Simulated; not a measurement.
Entries from a set of simulations; values are calculated unless marked as measured.

NbSi2P4 bilayer (AB) in a perpendicular field. The cell holds 14 atoms: 8 P, 4 Si and 2 Nb. Cell: a = 3.480 Å, b = 3.480 Å, c = 39.804 Å, α = 90.0°, β = 90.0°, γ = 120.0°. Regions: layer 1: NbSi2P4, 7 atoms (4 P, 2 Si and 1 Nb); layer 2: NbSi2P4, 7 atoms (4 P, 2 Si and 1 Nb). Vacuum lies along c. The calculation used plane-wave DFT, PBE-D3(BJ), built-in PAW (and 2 further levels or steps), with cutoff 420 eV, 18×18×1 k-mesh, Fermi-Dirac occupations, smearing width 0.05 eV, 2 layers, stack NbSi2P4 bilayer (AB), PAW set soft 2 in one of its runs. The gap without field is none, the work function, upper face is 5.51 eV and the equivalent conductor thickness, atoms held is 23.8 Å. The equivalent conductor thickness, atoms relaxed is 23.8 Å. It took 11 runs, 21 min in all on 4 threads of Arm Neoverse V1, shared host (the runs of this entry). The induced dipole equals that of a perfect conductor 23.77 Å thick, while the outer atoms lie 21.80 Å apart. Letting the atoms follow the field adds 0.06 Å to the equivalent conductor thickness: the ionic part of the response. The program's warnings: xc potential rough in thin density. There is no gap over 0.03 eV, with or without the field. The first relaxation ran with spin and lost its moment, and the later runs have none; other magnetic states were not tried. Spin-orbit coupling is left out. The outer anions sit over the metal atoms, one of several polytypes of such layers and not the lowest for every compound.

[Hosts, paths, dates, database ids (printed as entryN), source tags and the programs' standing remarks are cut or masked in the printed files.]

[Maps of the electrostatic potential energy from the program leave out the sawtooth potential of an applied field or a dipole correction, so their vacuum need not be flat; planar profiles and work functions include it.]
